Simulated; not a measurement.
**HgH2 (model cell, started as rutile): phonons and vibrational spectra**

Aim: the vibrations of HgH2 (model cell, started as rutile), their spectra, and whether the structure is stable.

Program: an electronic-structure code. Level of theory: DFT PBE, scalar-relativistic, plane waves, PAW. Results are calculated unless marked as measured.

Most raw output is cut from this account.

The structure was built from a prototype and need not be the compound's stable phase.

In doubt: the program warns that the response may not be converged on this k-mesh (step 5), which bears on the force constants and all frequencies.

## (1) The structure

The structure is tetragonal, space group P4_2/mnm (No. 136). Conventional cell: a = 5.639 Å, b = 5.639 Å, c = 3.637 Å, α = 90.00°, β = 90.00°, γ = 90.00°. Nearest to Hg lie 6 H at 2.39 to 2.43 Å. Nearest to H lie 3 Hg at 2.39 to 2.43 Å. Farther neighbours are not listed.

As a file:

```cif
data_structure
_symmetry_space_group_name_H-M 'P4_2/mnm'
_symmetry_Int_Tables_number 136
_cell_length_a 5.6386
_cell_length_b 5.6386
_cell_length_c 3.6369
_cell_angle_alpha 90.000
_cell_angle_beta 90.000
_cell_angle_gamma 90.000
_cell_volume 115.63
loop_
_atom_site_label
_atom_site_type_symbol
_atom_site_symmetry_multiplicity
_atom_site_Wyckoff_symbol
_atom_site_fract_x
_atom_site_fract_y
_atom_site_fract_z
_atom_site_occupancy
Hg1 Hg 2 a 0.00000 0.00000 0.00000 1
H1 H 4 f 0.30500 0.30500 0.00000 1
```

## (2) Coarse relaxation

The start is far from rest, so a relaxation with loose tolerances brings it close first.

input.yaml reads:

```yaml
crystal:
  lattice:
    - [5.6386, 0.0, 0.0]
    - [0.0, 5.6386, 0.0]
    - [0.0, 0.0, 3.6369]
  atoms:
    - { symbol: Hg, position: [0.0, 0.0, 0.0] }
    - { symbol: Hg, position: [0.5, 0.5, 0.5] }
    - { symbol: H, position: [0.305, 0.305, 0.0] }
    - { symbol: H, position: [0.695, 0.695, 0.0] }
    - { symbol: H, position: [0.805, 0.195, 0.5] }
    - { symbol: H, position: [0.195, 0.805, 0.5] }
kpoints:
  mp_grid: { grid: [4, 4, 6] }
hamiltonian:
  xc: pbe
scf:
  occupations: { method: gaussian, width: 0.1 }
output:
  forces: true
  stress: true
  eigenvalues: true
relax:
  adjacent_minimum: "off"
  f_tol: 0.05
  max_steps: 80
  cell: { stress_tol: 0.5 }
```

The run is started by

```bash
$ dft run input.yaml --threads 8 --pin off --max-ram 14336MiB --backend cpu --events-out ev --progress --plain --runs-dir out
```

It took 6.4 s on 8 threads of Arm Neoverse V2, shared host; peak memory 0.48 GiB.

The steps of the relaxation:

| step | energy less that of the first step (eV) | largest force component (eV/Å) | pressure (GPa) | volume (Å³) |
| --- | --- | --- | --- | --- |
| 1 | 0.0000 | 0.0355 | -9.56 | 115.63 |
| 2 | -0.8448 | 0.0234 | -9.14 | 101.61 |
| 3 | -1.5444 | 0.0266 | -6.91 | 88.24 |
| 4 | -1.9374 | 0.1697 | -1.32 | 75.51 |
| 5 | -2.2191 | 0.3674 | 6.29 | 67.66 |
| 6 | -2.4328 | 0.2576 | 14.54 | 67.41 |
| 7 | -3.0340 | 0.0162 | 5.11 | 78.61 |
| 8 | -3.2004 | 0.4522 | 4.74 | 89.02 |
| 9 | -3.2972 | 0.3966 | -1.58 | 102.98 |
| 10 | -3.3606 | 0.0268 | 0.25 | 109.97 |
| 11* | -3.3595 | 0.0268 | 0.25 | 109.97 |

Relaxation steps marked * repeat the geometry before them on a plane-wave basis chosen anew for their cell, so energy and pressure can jump there.

Forces are held to the 16 operations that the run works with; a distortion that breaks them can't arise in this run.

| conventional cell, symmetrised | before | after | change |
| --- | --- | --- | --- |
| a (Å) | 5.639 | 5.312 | -5.8 % |
| b (Å) | 5.639 | 5.312 | -5.8 % |
| c (Å) | 3.637 | 3.897 | +7.1 % |
| volume (Å³/atom) | 19.27 | 18.33 | -4.9 % |

The atoms that moved most (Å, as changes of fractional coordinates times the final cell):

| atom | dx | dy | dz | length |
| --- | --- | --- | --- | --- |
| H5 | -0.446 | 0.446 | 0.000 | 0.630 |
| H3 | -0.446 | -0.446 | 0.000 | 0.630 |
| H6 | 0.446 | -0.446 | 0.000 | 0.630 |
| H4 | 0.446 | 0.446 | 0.000 | 0.630 |

The relaxed structure:

```xyz
6
Lattice="5.3124 0.0000 0.0000 0.0000 5.3124 0.0000 0.0000 0.0000 3.8967" Properties=species:S:1:pos:R:3 pbc="T T T"
Hg    0.0000    0.0000    0.0000
Hg    2.6562    2.6562    1.9484
H     1.1745    1.1745    0.0000
H     4.1379    4.1379    0.0000
H     3.8307    1.4817    1.9484
H     1.4817    3.8307    1.9484
```

A gap read on the k-mesh alone can miss the band edges.

Numbers from this step:

```
pressure           : 0.2531 GPa
gap on the k-mesh  : 2.857 eV
volume per atom    : 18.33 Å³
direct gap on mesh : 3.531 eV
```

In this step the volume went from 19.27 to 18.33 Å³/atom.

## (3) Relaxation

The cell and atoms are relaxed, since residual forces and stress would shift the frequencies.

input.yaml reads:

```yaml
crystal:
  lattice:
    - [5.3124352146, 0.0, 0.0]
    - [0.0, 5.3124352146, 0.0]
    - [0.0, 0.0, 3.8967195458]
  atoms:
    - { symbol: Hg, position: [0.0, 0.0, 0.0] }
    - { symbol: Hg, position: [0.5, 0.5, 0.5] }
    - { symbol: H, position: [0.2210854776, 0.2210854776, 0.0] }
    - { symbol: H, position: [0.7789145224, 0.7789145224, 0.0] }
    - { symbol: H, position: [0.7210854776, 0.2789145224, 0.5] }
    - { symbol: H, position: [0.2789145224, 0.7210854776, 0.5] }
kpoints:
  mp_grid: { grid: [4, 4, 6] }
hamiltonian:
  xc: pbe
scf:
  occupations: { method: gaussian, width: 0.02 }
output:
  forces: true
  stress: true
  eigenvalues: true
relax:
  adjacent_minimum: "off"
  f_tol: 0.005
  max_steps: 80
  cell: { stress_tol: 0.05 }
```

Wall time 2.6 s (8 threads); peak memory 0.48 GiB.

Step by step:

| step | energy less that of the first step (eV) | largest force component (eV/Å) | pressure (GPa) | volume (Å³) |
| --- | --- | --- | --- | --- |
| 1 | 0.0000 | 0.0268 | 0.25 | 109.97 |
| 2 | -0.0003 | 0.0078 | 0.04 | 111.25 |
| 3 | 0.0000 | 0.0090 | -0.02 | 112.58 |
| 4 | 0.0003 | 0.0014 | -0.01 | 113.31 |
| 5* | -0.0017 | 0.0015 | 0.00 | 113.31 |

Relaxation steps marked * repeat the geometry before them on a plane-wave basis chosen anew for their cell, so energy and pressure can jump there.

The run keeps the 16 symmetry operations that it works with, so distortions that break them were not tested.

| conventional cell, symmetrised | before | after | change |
| --- | --- | --- | --- |
| a (Å) | 5.312 | 5.380 | +1.3 % |
| b (Å) | 5.312 | 5.380 | +1.3 % |
| c (Å) | 3.897 | 3.915 | +0.5 % |
| volume (Å³/atom) | 18.33 | 18.89 | +3.0 % |

The atoms that moved most (Å, as changes of fractional coordinates times the final cell):

| atom | dx | dy | dz | length |
| --- | --- | --- | --- | --- |
| H4 | 0.013 | 0.013 | 0.000 | 0.019 |
| H3 | -0.013 | -0.013 | 0.000 | 0.019 |
| H6 | 0.013 | -0.013 | 0.000 | 0.019 |
| H5 | -0.013 | 0.013 | 0.000 | 0.019 |

Final coordinates:

```xyz
6
Lattice="5.3797 0.0000 0.0000 0.0000 5.3797 0.0000 0.0000 0.0000 3.9152" Properties=species:S:1:pos:R:3 pbc="T T T"
Hg    0.0000    0.0000    0.0000
Hg    2.6899    2.6899    1.9576
H     1.1762    1.1762    0.0000
H     4.2035    4.2035    0.0000
H     3.8661    1.5136    1.9576
H     1.5136    3.8661    1.9576
```

Numbers from this step:

| Item | Value |
| --- | --- |
| pressure | -0.003464 GPa |
| gap on the k-mesh | 2.981 eV |
| volume per atom | 18.89 Å³ |
| direct gap on mesh | 3.571 eV |

In this step the volume went from 18.33 to 18.89 Å³/atom.

## (4) Relaxing to small forces for the phonons

Phonons need a cell at rest on their own settings, so the relaxation is repeated with tight tolerances on forces and stress, using the mesh and the filling of the phonon run that follows.

input.yaml reads:

```yaml
crystal:
  lattice:
    - [5.3797393539, 0.0, 0.0]
    - [0.0, 5.3797393539, 0.0]
    - [0.0, 0.0, 3.915209465]
  atoms:
    - { symbol: Hg, position: [0.0, 0.0, 0.0] }
    - { symbol: Hg, position: [0.5, 0.5, 0.5] }
    - { symbol: H, position: [0.2186441344, 0.2186441344, 0.0] }
    - { symbol: H, position: [0.7813558656, 0.7813558656, 0.0] }
    - { symbol: H, position: [0.7186441344, 0.2813558656, 0.5] }
    - { symbol: H, position: [0.2813558656, 0.7186441344, 0.5] }
kpoints:
  mp_grid: { grid: [4, 4, 6] }
hamiltonian:
  xc: pbe
scf:
  occupations: { method: fixed }
output:
  forces: true
  stress: true
  eigenvalues: true
  write_density: true
  write_potential: true
  elf: true
  volumetric_format: npy
relax:
  adjacent_minimum: "off"
  f_tol: 0.001
  max_steps: 60
  cell: { stress_tol: 0.01 }
```

It took 3.8 s on 8 threads; peak memory 0.48 GiB; 25 s of CPU time.

Step by step:

| step | energy less that of the first step (eV) | largest force component (eV/Å) | pressure (GPa) | volume (Å³) |
| --- | --- | --- | --- | --- |
| 1 | 0.0000 | 0.0014 | 0.00 | 113.31 |
| 2 | 0.0000 | 0.0002 | 0.00 | 113.34 |
| 3 | 0.0000 | 0.0046 | 0.01 | 113.52 |
| 4 | 0.0000 | 0.0023 | 0.00 | 113.48 |
| 5 | -0.0001 | 0.0006 | -0.01 | 113.33 |
| 6 | -0.0002 | 0.0007 | -0.01 | 113.23 |
| 7* | -0.0001 | 0.0007 | 0.00 | 113.23 |

Relaxation steps marked * repeat the geometry before them on a plane-wave basis chosen anew for their cell, so energy and pressure can jump there.

The run keeps the 16 symmetry operations that it works with, so distortions that break them were not tested.

| conventional cell, symmetrised | before | after | change |
| --- | --- | --- | --- |
| a (Å) | 5.380 | 5.405 | +0.5 % |
| b (Å) | 5.380 | 5.405 | +0.5 % |
| c (Å) | 3.915 | 3.876 | -1.0 % |
| volume (Å³/atom) | 18.89 | 18.87 | -0.1 % |

Final coordinates:

```cif
data_structure
_symmetry_space_group_name_H-M 'P 1'
_symmetry_Int_Tables_number 1
_cell_length_a 5.4047
_cell_length_b 5.4047
_cell_length_c 3.8765
_cell_angle_alpha 90.000
_cell_angle_beta 90.000
_cell_angle_gamma 90.000
_cell_volume 113.23
loop_
_atom_site_label
_atom_site_type_symbol
_atom_site_fract_x
_atom_site_fract_y
_atom_site_fract_z
_atom_site_occupancy
Hg1 Hg 0.00000 0.00000 0.00000 1
Hg2 Hg 0.50000 0.50000 0.50000 1
H3 H 0.21763 0.21763 0.00000 1
H4 H 0.78237 0.78237 0.00000 1
H5 H 0.71763 0.28237 0.50000 1
H6 H 0.28237 0.71763 0.50000 1
```

Numbers from this step:

| Property | Result |
| --- | --- |
| pressure | -0.004757 GPa |
| gap on the k-mesh | 2.991 eV |
| volume per atom | 18.87 Å³ |
| direct gap on mesh | 3.556 eV |

Valence density in the ab plane at fractional z = 0.000, with atoms of Hg and H within 0.2 Å of it. It is the smooth field of the valence electrons, not physical close to the nuclei.

Ten steps, logarithmic in the rise over the least value, from '0' (0 e/Å³) to '9' (16 e/Å³), each cell a mean:
```
985200000012479
763100000012357
432000000024434
110000000024422
000000000012211
000000000000000
000000000000000
000000000000000
000000000000000
001110000000000
112321000000000
234431000000012
654421000000235
875310000001368
986210000001479
```
Columns run along a (5.4 Å), rows up along b (5.4 Å). Atoms in or near the plane, at fractional coordinates: Hg at (0.00, 0.00), H at (0.22, 0.22), H at (0.78, 0.78).

Electrostatic potential energy in the ab plane at fractional z = 0.000, with atoms of Hg and H within 0.2 Å of it. With pseudopotentials it is smooth inside the atoms' cores, unlike the true potential.

Ten even steps from '0' (-42 eV) to '9' (9 eV), each cell a mean:
```
004899999999610
026899999998741
678999999983376
999999999983389
999999999998899
999999999999999
999999999999999
999999999999999
999999999999999
999999999999999
997579999999999
885059999999988
346579999999864
004899999999720
003899999999600
```
Columns run along a (5.4 Å; values clipped at the 3rd and 97th percentile), rows up along b (5.4 Å). Atoms in or near the plane, at fractional coordinates: Hg at (0.00, 0.00), H at (0.22, 0.22), H at (0.78, 0.78).

ELF in the ab plane at fractional z = 0.000, with atoms of Hg and H within 0.2 Å of it. It is the smooth field of the valence electrons, not physical close to the nuclei.

Values in units of 1e-1, 15 rows by 15 columns, each cell a mean:
```
 6.3  5.2  4.4  3.1  2.3  1.2  0.2  0.1  0.6  4.0  5.8  4.7  3.3  4.2  6.0
 4.9  4.7  3.9  2.9  1.5  0.4  0.1  0.1  1.6  7.2  9.2  8.8  6.3  3.6  4.2
 3.6  3.6  3.1  1.9  0.7  0.2  0.1  0.1  1.7  7.8  9.8  9.9  9.5  6.3  3.3
 2.9  2.5  1.8  0.7  0.2  0.1  0.1  0.1  0.9  5.9  9.6 10.0  9.9  8.8  4.7
 2.5  1.3  0.6  0.2  0.1  0.1  0.1  0.2  0.4  2.4  7.4  9.6  9.8  9.2  5.8
 1.2  0.3  0.1  0.1  0.1  0.2  0.2  0.2  0.3  0.6  2.4  5.9  7.8  7.2  4.0
 0.1  0.1  0.1  0.1  0.1  0.2  0.2  0.3  0.3  0.3  0.4  0.9  1.7  1.6  0.6
 0.1  0.2  0.4  0.4  0.3  0.2  0.3  0.3  0.3  0.2  0.2  0.1  0.1  0.1  0.1
 1.1  3.4  5.0  4.2  1.9  0.5  0.3  0.3  0.2  0.2  0.1  0.1  0.1  0.1  0.2
 3.3  7.3  9.3  9.3  7.4  2.9  0.5  0.2  0.2  0.2  0.1  0.1  0.2  0.4  1.2
 3.6  7.4  9.7 10.0  9.8  7.4  1.9  0.3  0.1  0.1  0.1  0.2  0.7  1.5  2.3
 3.1  5.4  9.2 10.0 10.0  9.3  4.2  0.4  0.1  0.1  0.2  0.7  1.9  2.9  3.1
 4.0  3.5  6.3  9.2  9.7  9.3  5.0  0.4  0.1  0.1  0.6  1.8  3.1  3.9  4.4
 5.6  4.3  3.5  5.4  7.4  7.3  3.4  0.2  0.1  0.3  1.3  2.5  3.6  4.7  5.2
 7.4  5.6  4.0  3.1  3.6  3.3  1.1  0.1  0.1  1.2  2.5  2.9  3.6  4.9  6.3
```
Columns run along a (5.4 Å), rows up along b (5.4 Å). Atoms in or near the plane, at fractional coordinates: Hg at (0.00, 0.00), H at (0.22, 0.22), H at (0.78, 0.78).

The largest force component left is 0.70 meV/Å and the pressure is -0.005 GPa, within the tolerances set. The cell now holds 18.87 Å³/atom.

## (5) Phonons on a q mesh

The mesh has a single point along some directions, so zone-edge points there are not solved. Linear response on a 1×1×2 q mesh gives force constants as far as a supercell of that size would.

input.yaml reads:

```yaml
crystal:
  lattice:
    - [5.4046810823, 0.0, 0.0]
    - [0.0, 5.4046810823, 0.0]
    - [0.0, 0.0, 3.8764841897]
  atoms:
    - { symbol: Hg, position: [0.0, 0.0, 0.0] }
    - { symbol: Hg, position: [0.5, 0.5, 0.5] }
    - { symbol: H, position: [0.2176283079, 0.2176283079, 0.0] }
    - { symbol: H, position: [0.7823716921, 0.7823716921, 0.0] }
    - { symbol: H, position: [0.7176283079, 0.2823716921, 0.5] }
    - { symbol: H, position: [0.2823716921, 0.7176283079, 0.5] }
kpoints:
  mp_grid: { grid: [4, 4, 6] }
hamiltonian:
  xc: pbe
scf:
  occupations: { method: fixed }
output:
  eigenvalues: true
phonons:
  method: dfpt
  dielectric: true
  rigid_motions: translations
  raman: true
  qmesh: [1, 1, 2]
  temperatures: { t_max: 1000, t_step: 50 }
  qpath:
    path:
      - [[0.0, 0.0, 0.0], [0.0, 0.5, 0.0], [0.5, 0.5, 0.0], [0.0, 0.0, 0.0], [0.0, 0.0, 0.5], [0.0, 0.5, 0.5], [0.5, 0.5, 0.5], [0.0, 0.0, 0.5]]
      - [[0.0, 0.5, 0.0], [0.0, 0.5, 0.5]]
      - [[0.5, 0.5, 0.0], [0.5, 0.5, 0.5]]
    npoints: 10
```

Wall time 2.1 min (8 threads); peak memory 2.3 GiB; 15 min of CPU time.

This step gave:

```
sum-rule residual before enforcement                          : 3.02e-5 eV/Å²
miss of the charge sum rule                                   : 0.001042 e
estimated error of the dielectric tensor                      : 0.01048
estimated error of the Born charges                           : 0.02075 e
point group                                                   : 4/mmm
highest optical mode at the zone centre (no LO-TO term)       : 1944 cm⁻¹
lowest optical zone-centre mode                               : 20.7 cm⁻¹
mean high-frequency dielectric constant                       : 3.705
largest Born charge (third of the trace)                      : 1.041 e
mean static dielectric constant                               : 5.434
top of the zone-centre spectrum with the field                : 1944 cm⁻¹
lowest mode on the q mesh (acoustic modes at Γ apart)         : 8.91 cm⁻¹
highest frequency at a solved wavevector (no LO-TO term at Γ) : 1944 cm⁻¹
```

Optical modes at the zone centre, without and with the macroscopic field of the longitudinal modes; each column is sorted by frequency, so a row need not hold one and the same mode. Modes with and without the field, by row:

| rank among optical modes | no field (cm⁻¹) | q along (1, 0, 0) (cm⁻¹) | q along (0, 0, 1) (cm⁻¹) |
| --- | --- | --- | --- |
| 1 | 20.7 | 20.7 | 20.7 |
| 2 | 32.3 | 32.3 | 32.3 |
| 3 | 32.3 | 39.2 | 32.3 |
| 4 | 153.4 | 153.4 | 153.4 |
| 5 | 181.5 | 181.5 | 181.5 |
| 6 | 181.5 | 181.5 | 181.5 |
| 7 | 316.8 | 316.8 | 316.8 |
| 8 | 704.4 | 704.4 | 729.5 |
| 9 | 734.3 | 734.3 | 734.3 |
| 10 | 734.3 | 745.5 | 734.3 |
| 11 | 757.5 | 757.5 | 757.5 |
| 12 | 1788 | 1788 | 1788 |
| 13 | 1788 | 1854 | 1788 |
| 14 | 1921 | 1921 | 1921 |
| 15 | 1944 | 1944 | 1944 |

Born charge (rows field, columns displacement) (e), principal values of the symmetric part by kind of site:

| atom | atoms with these values | low | middle | high | mean |
| --- | --- | --- | --- | --- | --- |
| Hg1 | 2 | 0.52 | 1.12 | 1.49 | 1.04 |
| H3 | 4 | -1.05 | -0.26 | -0.25 | -0.52 |

In full for H3:

```
-0.65 -0.40  0.00
-0.40 -0.65  0.00
 0.00  0.00 -0.26
```

High-frequency dielectric tensor:

```
3.94 0.00 0.00
0.00 3.94 0.00
0.00 0.00 3.23
```

Static dielectric tensor (ions relaxed, fixed cell):

```
6.42 0.00 0.00
0.00 6.42 0.00
0.00 0.00 3.47
```

Transverse modes. Infrared lines, with heights relative to the strongest:

| position (cm⁻¹) | label | relative intensity |
| --- | --- | --- |
| 21 | B1u | 0.0 |
| 32 | Eu | 0.2 |
| 153 | B1g | 0.0 |
| 182 | Eg | 0.0 |
| 317 | A2g | 0.0 |
| 704 | A2u | 6.2 |
| 734 | Eu | 7.5 |
| 757 | B1u | 0.0 |
| 1788 | Eu | 100 |
| 1921 | A1g | 0.0 |
| 1944 | B2g | 0.0 |

Activity x (w_L - w)^4 (n + 1)/w, 532 nm, 300 K; modes without the macroscopic field alone. Lines of the Raman spectrum (strongest = 100):

| position (cm⁻¹) | label | relative intensity |
| --- | --- | --- |
| 21 | B1u | 0.0 |
| 32 | Eu | 0.0 |
| 153 | B1g | 4.3 |
| 182 | Eg | 100 |
| 317 | A2g | 0.0 |
| 704 | A2u | 0.0 |
| 734 | Eu | 0.0 |
| 757 | B1u | 0.0 |
| 1788 | Eu | 0.0 |
| 1921 | A1g | 27 |
| 1944 | B2g | 13 |

Frequencies (cm⁻¹) solved at each irreducible wavevector; negative means imaginary. Frequencies by wavevector, by row:

| q in reciprocal lattice units | star | mode 1 | mode 2 | mode 3 | mode 4 | mode 16 | mode 17 | mode 18 |
| --- | --- | --- | --- | --- | --- | --- | --- | --- |
| 0 0 0 | 1 | 0 | 0 | 0 | 20.7 | 1788 | 1921 | 1944 |
| 0 0 -0.5 | 1 | 8.9 | 8.9 | 25.7 | 25.7 | 1804 | 1934 | 1934 |

Symmetry leaves 2 wavevectors to solve. The lowest mode among them, the acoustic zeros apart, lies at q = (0, 0, -0.5) and is real, 8.9 cm⁻¹.

The log warns of the k mesh: “the force constants stand on the 4×4×6 k-mesh, whose period is 12.99 times the interband length at k = (0.0000, -0.5000, 0.0000), direct gap 4.451 eV, under 14: take them and everything formed from them as unconverged”.

## (6) Summary of results

```json
{"space group after relaxation (within 0.01 Å)": "P4_2/mnm", "volume per atom": "18.9 Å³", "gap on the k-mesh": "2.99 eV", "highest optical mode at the zone centre (no LO-TO term)": "1944 cm⁻¹", "top of the zone-centre spectrum with the field": "1944 cm⁻¹", "lowest optical zone-centre mode": "20.7 cm⁻¹", "mean high-frequency dielectric constant": "3.71", "mean static dielectric constant": "5.43", "largest Born charge (third of the trace)": "1.04 e", "lowest mode on the q mesh (acoustic modes at Γ apart)": "8.9 cm⁻¹", "imaginary modes on the 1×1×2 q mesh": "none"}
```

What this shows: The structure is a minimum as far as tested: no mode is imaginary at the 2 irreducible wavevectors of the 1×1×2 mesh, and the softest away from the acoustic zeros lies at 9 cm⁻¹. Without the field, the optical modes at Γ span 21 to 1944 cm⁻¹. The macroscopic field leaves the top of the zone-centre spectrum where it is. Lattice motion raises the mean dielectric constant from 3.705 to 5.434. The strongest infrared line is at 1788 cm⁻¹. Averaged over orientations, the strongest Raman line at 532 nm and 300 K is at 182 cm⁻¹. With the field response the log warns that the k mesh is coarse for the force constants too, so the frequencies may not be converged. The q mesh is too sparse to interpolate, so only the solved wavevectors are given. The program warns that the interpolation holds no quadrupole term, so branches close to Γ can be off in this crystal. Spin-orbit coupling is left out, which can matter for the heavy elements here. The starting cell was built on a prototype and not taken from a measurement, so the phase need not exist. These are harmonic frequencies at zero temperature: anharmonic shifts, linewidths and thermal expansion are left out.

[Logs are printed without paths, hosts, clocks, repeated set-up lines and the standing remarks that a program may print on its own settings, such as how far it seeks lower states.]

[Hosts, paths, dates, database ids (printed as entryN), source tags and the programs' standing remarks are cut or masked in the printed files.]
